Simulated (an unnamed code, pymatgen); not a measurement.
## What does CdCu₂S₂ look like in a diffractometer?

Space group P-3m1 (no. 164), a = 3.7997 Å, c = 6.4670 Å.

| site | atom | x | y | z |
| --- | --- | --- | --- | --- |
| 1a | Cd | 0 | 0 | 0 |
| 2d | Cu | 1/3 | 2/3 | 0.3949 |
| 2d | S | 1/3 | 2/3 | 0.7515 |

The structure is made up (other elements in a known structure type) and was relaxed with DFT (PBEsol) in that symmetry; it need not be stable.

Q: Which lines appear with X-rays of λ = 0.3542 Å between 2° and 16°, and how strong are they (lines of intensity 1 or more; no thermal factor)?

| 2θ (°) | d (Å) | I | hkl |
| --- | --- | --- | --- |
| 6.279 | 3.2335 | 4.8 | 002 |
| 6.924 | 2.9328 | 100.0 | 101 |
| 8.808 | 2.3064 | 56.8 | 102 |
| 9.425 | 2.1557 | 7.3 | 003 |
| 10.698 | 1.8998 | 53.8 | 110 |
| 11.273 | 1.8032 | 32.0 | 013 |
| 12.414 | 1.6380 | 5.2 | 112 |
| 12.754 | 1.5945 | 18.5 | 201 |
| 13.873 | 1.4664 | 14.9 | 022 |
| 14.021 | 1.4511 | 11.3 | 104 |
| 14.275 | 1.4253 | 12.7 | 113 |
| 15.565 | 1.3079 | 11.7 | 203 |
| 15.740 | 1.2934 | 3.5 | 005 |

The strongest lines are 101 at 6.92°, 102 at 8.81° and 110 at 10.70°. These are simulated lines (pymatgen; kinematic powder X-ray diffraction, neutral independent atoms without anomalous dispersion, Lorentz-polarisation factor of an unpolarised beam without monochromator). In this Laue class inequivalent planes fall at the same angle; a line is named by one strong member, which may differ between radiations.

Measured cost of the runs behind these results (CdCu2S2), all on 4 threads of Intel Xeon 6975P-C (Granite Rapids), shared host:

| program | run | level | atoms | k-mesh | cutoff | wall time |
| --- | --- | --- | --- | --- | --- | --- |
| pymatgen | X-ray powder pattern | – | – | – | – | 1 s |
| unnamed code | cell relaxation | PBEsol, spin-polarised | 5 | 8×8×4 | 420 eV | 15 s |

[A formula made up here can match a known compound.]
